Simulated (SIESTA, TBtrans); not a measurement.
# two Ca(100) faces with their outer planes 2.6 Å apart: electron transport, first of a series

How does the conductance change along a series of junctions, the first being two Ca(100) faces with their outer planes 2.6 Å apart? The current runs along the third cell vector; the first and last atoms are layers of the leads.

Main program and level: SIESTA 5.4.2 and TBtrans 5.4.2; LDA, numerical atomic orbitals (SZP), PseudoDojo norm-conserving files converted to PSML; Green functions with half-infinite leads, in the first sound run; inputs show where later runs differ.

**1. The structure**

The cell holds 12 atoms: 12 Ca. Cell: a = 3.903 Å, b = 3.903 Å, c = 32.960 Å, α = 90.0°, β = 90.0°, γ = 90.0°. Regions: left electrode layer, 4 atoms (4 Ca); scattering region, 4 atoms (4 Ca); right electrode layer, 4 atoms (4 Ca). The structure's axis is c.

As a file:

```
Ca
1.0
     3.90323    0.00000    0.00000
     0.00000    3.90323    0.00000
     0.00000    0.00000   32.96000
Ca
12
Direct
  0.00000 0.00000 0.04187
  0.50000 0.50000 0.12561
  0.00000 0.00000 0.20934
  0.50000 0.50000 0.29308
  0.00000 0.00000 0.37682
  0.50000 0.50000 0.46056
  0.00000 0.00000 0.53944
  0.50000 0.50000 0.62318
  0.00000 0.00000 0.70692
  0.50000 0.50000 0.79066
  0.00000 0.00000 0.87439
  0.50000 0.50000 0.95813
```

**2. One principal layer of the lead**

The half-infinite leads enter through self-energies, which come from the Hamiltonian of one bulk principal layer. This run also gives the lead's Fermi level, to which the junction is matched.

File ELEC.fdf:

```
SystemLabel ELEC
NumberOfAtoms 4
NumberOfSpecies 1
%block ChemicalSpeciesLabel
  1 20 Ca
%endblock ChemicalSpeciesLabel
LatticeConstant 1.0 Ang
%block LatticeVectors
  3.903229 0.000000 0.000000
  0.000000 3.903229 0.000000
  0.000000 0.000000 11.040000
%endblock LatticeVectors
AtomicCoordinatesFormat Ang
%block AtomicCoordinatesAndAtomicSpecies
  0.000000 0.000000 1.380000 1
  1.951615 1.951615 4.140000 1
  0.000000 0.000000 6.900000 1
  1.951615 1.951615 9.660000 1
%endblock AtomicCoordinatesAndAtomicSpecies
XC.Functional LDA
XC.Authors PW92
PAO.BasisSize SZP
PAO.EnergyShift 0.01 Ry
PAO.SplitNorm 0.15
Mesh.Cutoff 300 Ry
ElectronicTemperature 300 K
Spin non-polarized
MaxSCFIterations 200
SCF.MustConverge true
SCF.DM.Tolerance 0.0001
SCF.H.Tolerance 0.001 eV
SCF.Mixer.Method Pulay
SCF.Mixer.Weight 0.05
SCF.Mixer.History 10
WriteMullikenPop 1
%block kgrid.MonkhorstPack
  8 0 0 0.0
  0 8 0 0.0
  0 0 10 0.0
%endblock kgrid.MonkhorstPack
Diag.ParallelOverK true
TS.HS.Save true
```

Command:

```bash
$ OMP_NUM_THREADS=1 mpirun -n 2 siesta ELEC.fdf > s0.lead.out
```

The log of the run:

```text
[set-up: chosen lines alone; mixer, timer, moment and ruler lines and repeats of a warning are left out throughout]
                           *  WELCOME TO SIESTA  *
reinit: Reading from file ELEC.fdf
reinit: System Label: ELEC
Semicore shell(s) with  8 electrons included in the valence for Ca
%block PAO.Basis                 # Define Basis set
# WARNING: This information might be incomplete!
Ca                    4                    # Species label, number of l-shells
 n=3   0   1                         # n, l, Nzeta
   3.202
   1.000
 n=4   0   1                         # n, l, Nzeta
   8.345
   1.000
 n=3   1   1                         # n, l, Nzeta
   3.640
   1.000
 n=4   1   1                         # n, l, Nzeta
   8.345
   1.000
%endblock PAO.Basis
siesta: System type = bulk
initatomlists: Number of atoms, orbitals, and projectors:      4    32    72
redata: Spin configuration                          = none
redata: Mesh Cutoff                                 =   300.0000 Ry
redata: Max. number of SCF Iter                     =      200
Total number of electrons:    40.000000
siesta: k-grid: Number of k-points = 360
Attempting to read DM from file... Failed...
InitMesh: MESH = 48 x 48 x 120 = 276480
InitMesh: Mesh cutoff (required, used) =   300.000   326.532 Ry
[...]
iscf     Eharris(eV)        E_KS(eV)     FreeEng(eV)     dDmax    Ef(eV) dHmax(eV)
   scf:    1    -4195.631424    -4203.493622    -4203.499478  1.289114 -3.002437  2.246289
   scf:    2    -4203.541619    -4203.517696    -4203.523554  0.004061 -3.009095  2.107445
   scf:    3    -4203.825788    -4203.687043    -4203.692763  0.058419 -3.104935  0.025266
   scf:    4    -4203.682579    -4203.685011    -4203.690699  0.006802 -3.118581  0.234254
   scf:    5    -4203.688733    -4203.687051    -4203.692772  0.006347 -3.110545  0.002609
mix: Pulay -- inversion failed, > SVD [rank/size] 2 / 4
   scf:    6    -4203.687051    -4203.687051    -4203.692772  0.000071 -3.110454  0.000035
SCF Convergence by DM+H criterion
max |DM_out - DM_in|         :     0.0000708570
max |H_out - H_in|      (eV) :     0.0000346160
SCF cycle converged after 6 iterations
[...]
siesta: E_KS(eV) =            -4203.6871
[...]
Max    0.000001    constrained
[...]
siesta: Final energy (eV):
siesta:  Band Struct. =   -1071.514033
siesta:       Kinetic =    1407.884538
siesta:       Hartree =    1051.413705
siesta:         Edftu =       0.000000
siesta:       Eso     =       0.000000
siesta:    Ext. field =       0.000000
siesta:         Exch. =    -700.636988
siesta:         Corr. =     -78.613308
siesta:     Bulk bias =       0.000000
siesta:   Exch.-corr. =    -779.250295
siesta:  Ion-electron =   -3843.903079
siesta:       Ion-ion =   -2039.831920
siesta:       Ekinion =       0.000000
siesta: D3 dispersion =       0.000000
siesta:         Total =   -4203.687051
siesta:         Fermi =      -3.110454
[...]
WARNING: BASIS_ENTHALPY and BASIS_HARRIS_ENTHALPY files are deprecated. They will be removed in future releases.
[...]
Mulliken Atomic Populations:
Atom #   charge [q] valence [e]  Species
     1    -0.000000   10.000000  Ca
     2     0.000000   10.000000  Ca
     3    -0.000000   10.000000  Ca
     4     0.000000   10.000000  Ca
--------------------
 Total     0.000000
[...]
Job completed
Job completed
```

It took 4.5 s on 2 MPI ranks of Arm Neoverse V1, shared host; peak memory 0.4 GiB.

This step gave:

```yaml
free_energy: -4203.6928 eV
fermi_energy: -3.110 eV
orbitals: 32
largest_coupling_past_the_next_principal_layer: 0 eV
```

SIESTA lists orbital radii in bohr. The longest on the lead's atoms, 8.35 bohr, is 4.42 Å, so two such orbitals overlap up to 8.83 Å; the nearest atoms of layers two apart are 14.07 Å apart. The projectors of the pseudopotentials let the Hamiltonian reach a little farther than the overlap.

A principal layer may touch only the next one. The stored Hamiltonian has no element past the next layer.

**3. Self-consistent junction, 0 V, case gap 2.6 Å**

This step: LDA, numerical atomic orbitals (SZP), PseudoDojo norm-conserving files converted to PSML; periodic run of the junction (SIESTA 5.4.2).

The junction runs as a periodic cell, and its Hamiltonian is saved for the transmission.

File DEV.fdf:

```
SystemLabel DEV
NumberOfAtoms 12
NumberOfSpecies 1
%block ChemicalSpeciesLabel
  1 20 Ca
%endblock ChemicalSpeciesLabel
LatticeConstant 1.0 Ang
%block LatticeVectors
  3.903229 0.000000 0.000000
  0.000000 3.903229 0.000000
  0.000000 0.000000 32.960000
%endblock LatticeVectors
AtomicCoordinatesFormat Ang
%block AtomicCoordinatesAndAtomicSpecies
  0.000000 0.000000 1.380000 1
  1.951615 1.951615 4.140000 1
  0.000000 0.000000 6.900000 1
  1.951615 1.951615 9.660000 1
  0.000000 0.000000 12.420000 1
  1.951615 1.951615 15.180000 1
  0.000000 0.000000 17.780000 1
  1.951615 1.951615 20.540000 1
  0.000000 0.000000 23.300000 1
  1.951615 1.951615 26.060000 1
  0.000000 0.000000 28.820000 1
  1.951615 1.951615 31.580000 1
%endblock AtomicCoordinatesAndAtomicSpecies
XC.Functional LDA
XC.Authors PW92
PAO.BasisSize SZP
PAO.EnergyShift 0.01 Ry
PAO.SplitNorm 0.15
Mesh.Cutoff 300 Ry
ElectronicTemperature 300 K
Spin non-polarized
MaxSCFIterations 200
SCF.MustConverge true
SCF.DM.Tolerance 0.0001
SCF.H.Tolerance 0.001 eV
SCF.Mixer.Method Pulay
SCF.Mixer.Weight 0.05
SCF.Mixer.History 10
WriteMullikenPop 1
%block kgrid.MonkhorstPack
  8 0 0 0.0
  0 8 0 0.0
  0 0 2 0.0
%endblock kgrid.MonkhorstPack
%block TS.Elecs
  Left
  Right
%endblock TS.Elecs
%block TS.Elec.Left
  HS ELEC.TSHS
  chemical-potential Left
  semi-inf-direction -A3
  electrode-position 1
  bulk true
  Eta 0.0001 eV
  Out-of-core true
  tbt.Out-of-core false
%endblock TS.Elec.Left
%block TS.Elec.Right
  HS ELEC.TSHS
  chemical-potential Right
  semi-inf-direction +A3
  electrode-position end -1
  bulk true
  Eta 0.0001 eV
  Out-of-core true
  tbt.Out-of-core false
%endblock TS.Elec.Right
%block TS.ChemPots
  Left
  Right
%endblock TS.ChemPots
%block TS.ChemPot.Left
  mu V/2
  contour.eq
    begin
      C-Left
      T-Left
    end
%endblock TS.ChemPot.Left
%block TS.Contour.C-Left
  part circle
  from -70.0 eV + V/2 to -10 kT + V/2
  points 40
  method g-legendre
%endblock TS.Contour.C-Left
%block TS.Contour.T-Left
  part tail
  from prev to inf
  points 10
  method g-fermi
%endblock TS.Contour.T-Left
%block TS.ChemPot.Right
  mu -V/2
  contour.eq
    begin
      C-Right
      T-Right
    end
%endblock TS.ChemPot.Right
%block TS.Contour.C-Right
  part circle
  from -70.0 eV - V/2 to -10 kT - V/2
  points 40
  method g-legendre
%endblock TS.Contour.C-Right
%block TS.Contour.T-Right
  part tail
  from prev to inf
  points 10
  method g-fermi
%endblock TS.Contour.T-Right
TS.Elecs.Neglect.Principal true
TS.Contours.Eq.Pole 2.5 eV
%block TS.Contours.nEq
  neq
%endblock TS.Contours.nEq
%block TS.Contour.nEq.neq
  part line
  from -|V|/2 - 5 kT to |V|/2 + 5 kT
  delta 0.02 eV
  method mid-rule
%endblock TS.Contour.nEq.neq
Diag.ParallelOverK true
SaveElectrostaticPotential true
DM.UseSaveDM true
SolutionMethod diagon
TS.HS.Save true
```

Command:

```bash
$ OMP_NUM_THREADS=1 mpirun -n 2 siesta DEV.fdf > s0.scf0.out
```

The log of the run:

```text
[set-up: chosen lines alone; mixer, timer, moment and ruler lines and repeats of a warning are left out throughout]
                           *  WELCOME TO SIESTA  *
reinit: Reading from file DEV.fdf
reinit: System Label: DEV
Semicore shell(s) with  8 electrons included in the valence for Ca
# WARNING: This information might be incomplete!
siesta: System type = bulk
initatomlists: Number of atoms, orbitals, and projectors:     12    96   216
redata: Spin configuration                          = none
redata: Mesh Cutoff                                 =   300.0000 Ry
redata: Max. number of SCF Iter                     =      200
Total number of electrons:   120.000000
siesta: k-grid: Number of k-points = 77
Attempting to read DM from file... Failed...
InitMesh: MESH = 48 x 48 x 360 = 829440
InitMesh: Mesh cutoff (required, used) =   300.000   329.710 Ry
[...]
iscf     Eharris(eV)        E_KS(eV)     FreeEng(eV)     dDmax    Ef(eV) dHmax(eV)
   scf:    1   -12586.199798   -12610.412848   -12610.429686  1.291939 -2.966622  2.488976
   scf:    2   -12610.531200   -12610.479685   -12610.496494  0.004482 -2.973157  2.628139
   scf:    3   -12610.533619   -12610.519239   -12610.535930  0.004469 -2.976869  2.468630
   scf:    4   -12611.382938   -12610.994247   -12611.009850  0.056347 -3.066472  0.133605
   scf:    5   -12610.996240   -12610.995493   -12611.011030  0.002825 -3.071412  0.026389
   scf:    6   -12610.995771   -12610.995674   -12611.011210  0.000852 -3.071570  0.019930
   scf:    7   -12610.995425   -12610.995595   -12611.011111  0.000785 -3.073814  0.047743
   scf:    8   -12610.995434   -12610.995621   -12611.011173  0.001372 -3.071869  0.056602
   scf:    9   -12610.994540   -12610.995324   -12611.010836  0.001879 -3.076238  0.102864
   scf:   10   -12610.994777   -12610.995059   -12611.010563  0.000388 -3.077088  0.130791
   scf:   11   -12610.995946   -12610.995672   -12611.011217  0.001159 -3.075924  0.026840
   scf:   12   -12610.995736   -12610.995712   -12611.011267  0.000558 -3.075179  0.004562
   scf:   13   -12610.995706   -12610.995709   -12611.011267  0.000102 -3.075293  0.002943
   scf:   14   -12610.995712   -12610.995711   -12611.011267  0.000043 -3.075349  0.000120
SCF Convergence by DM+H criterion
max |DM_out - DM_in|         :     0.0000428807
max |H_out - H_in|      (eV) :     0.0001196788
SCF cycle converged after 14 iterations
[...]
siesta: E_KS(eV) =           -12610.9957
[...]
Max    0.268668    constrained
[...]
siesta: Final energy (eV):
siesta:  Band Struct. =   -3214.706589
siesta:       Kinetic =    4224.448580
siesta:       Hartree =    3152.708511
siesta:         Edftu =       0.000000
siesta:       Eso     =       0.000000
siesta:    Ext. field =       0.000000
siesta:         Exch. =   -2102.184592
siesta:         Corr. =    -235.868290
siesta:     Bulk bias =       0.000000
siesta:   Exch.-corr. =   -2338.052882
siesta:  Ion-electron =  -11529.211748
siesta:       Ion-ion =   -6120.888171
siesta:       Ekinion =       0.000000
siesta: D3 dispersion =       0.000000
siesta:         Total =  -12610.995711
siesta:         Fermi =      -3.075349
siesta: Atomic forces (eV/Ang):
siesta:      1    0.000001    0.000001    0.003315
siesta:      2   -0.000001   -0.000001   -0.001544
siesta:      3    0.000001    0.000001    0.001028
siesta:      4   -0.000001   -0.000001   -0.001859
siesta:      5    0.000001    0.000001    0.008504
siesta:      6   -0.000001   -0.000001   -0.268668
siesta:      7    0.000001    0.000001    0.268668
siesta:      8   -0.000001   -0.000001   -0.008504
siesta:      9    0.000001    0.000001    0.001860
siesta:     10   -0.000001   -0.000001   -0.001028
siesta:     11    0.000001    0.000001    0.001545
siesta:     12   -0.000001   -0.000001   -0.003315
siesta: ----------------------------------------
siesta:    Tot   -0.000001   -0.000001    0.000001
[...]
WARNING: BASIS_ENTHALPY and BASIS_HARRIS_ENTHALPY files are deprecated. They will be removed in future releases.
[...]
Mulliken Atomic Populations:
Atom #   charge [q] valence [e]  Species
     1    -0.000059   10.000059  Ca
     2     0.000147    9.999853  Ca
     3     0.000172    9.999828  Ca
     4     0.000614    9.999386  Ca
     5     0.006351    9.993649  Ca
     6    -0.007224   10.007224  Ca
     7    -0.007224   10.007224  Ca
     8     0.006351    9.993649  Ca
     9     0.000614    9.999386  Ca
    10     0.000172    9.999828  Ca
    11     0.000147    9.999853  Ca
    12    -0.000059   10.000059  Ca
--------------------
 Total    -0.000000
[...]
Job completed
Job completed
```

Wall time 18 s (2 MPI ranks); peak memory 0.57 GiB.

This step gave:

| Item | Value |
| --- | --- |
| free energy | -12611.0113 eV |
| Fermi energy | -3.075 eV |
| orbitals | 96 |
| lead step | -0.03404 eV |

This run is periodic; the leads' self-energies come in only at the next step. Counted from each run's Fermi level, the end layer's on-site energies lie 0.034 eV from those of the bulk electrode, a small step on average.

(Part 1 of 4 ends here.)

[Logs are printed without paths, hosts, clocks, repeated set-up lines and the standing remarks that a program may print on its own settings, such as how far it seeks lower states.]

[Hosts, paths, dates, database ids (printed as entryN), source tags and the programs' standing remarks are cut or masked in the printed files.]

[The hand estimate by Mott's formula is printed only where it lies within 25 % of the full integral.]
